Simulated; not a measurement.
Entries from a set of simulations; values are calculated unless marked as measured.

**A hypothetical structure for Zn2Fe**

Symmetry: Fm-3m, No. 225, cubic system. The conventional cell has a = 5.807 Å, b = 5.807 Å, c = 5.807 Å, α = 90.00°, β = 90.00°, γ = 90.00°. Nearest to Zn lie 4 Fe at 2.51 Å. Nearest to Fe lie 8 Zn at 2.51 Å. Farther neighbours are not listed.

```
Zn Fe
1.0
     0.00000    2.90333    2.90333
     2.90333    0.00000    2.90333
     2.90333    2.90333    0.00000
Zn Fe
2 1
Direct
  0.25000 0.25000 0.25000
  0.75000 0.75000 0.75000
  0.00000 0.00000 0.00000
```

| Property | Result |
| --- | --- |
| method | DFT, PBE, plane-wave PAW, files of the set soft_1, scalar-relativistic, ferromagnetic start, cell and ions relaxed at zero pressure; PAW set soft_1 (and 1 further level or step) |
| program | unnamed code |
| settings of one run | cutoff 420 eV, 9×9×9 k-mesh, Fermi-Dirac occupations, smearing width 0.05 eV, collinear spin, PAW set soft 1, starting moments 0 0 3 μB |
| cost | 2 runs, 12 s in all on 4 threads of AMD EPYC 9R14 (Zen 4), shared host (the runs of this entry) |
| notes | The run is spin-polarised, with a total moment of 2.40 μB a cell (absolute 2.79). Bands cross the Fermi level, so it is a metal or semimetal at this level. |
| space group, relaxed | Fm-3m |
| conventional cell | a = 5.807, b = 5.807, c = 5.807 Å; α = 90.0°, β = 90.0°, γ = 90.0° |
| volume per atom | 16.32 Å³ (guess 11.70) |
| total moment | 2.40 μB in the cell of 3 atoms |

Zn2Fe relaxes to Fm-3m with a = 5.807, b = 5.807 and c = 5.807 Å. The guessed volume was 28 % too small.

[Logs are printed without paths, hosts, clocks, repeated set-up lines and the standing remarks that a program may print on its own settings, such as how far it seeks lower states.]

[Hosts, paths, dates, database ids (printed as entryN), source tags and the programs' standing remarks are cut or masked in the printed files.]
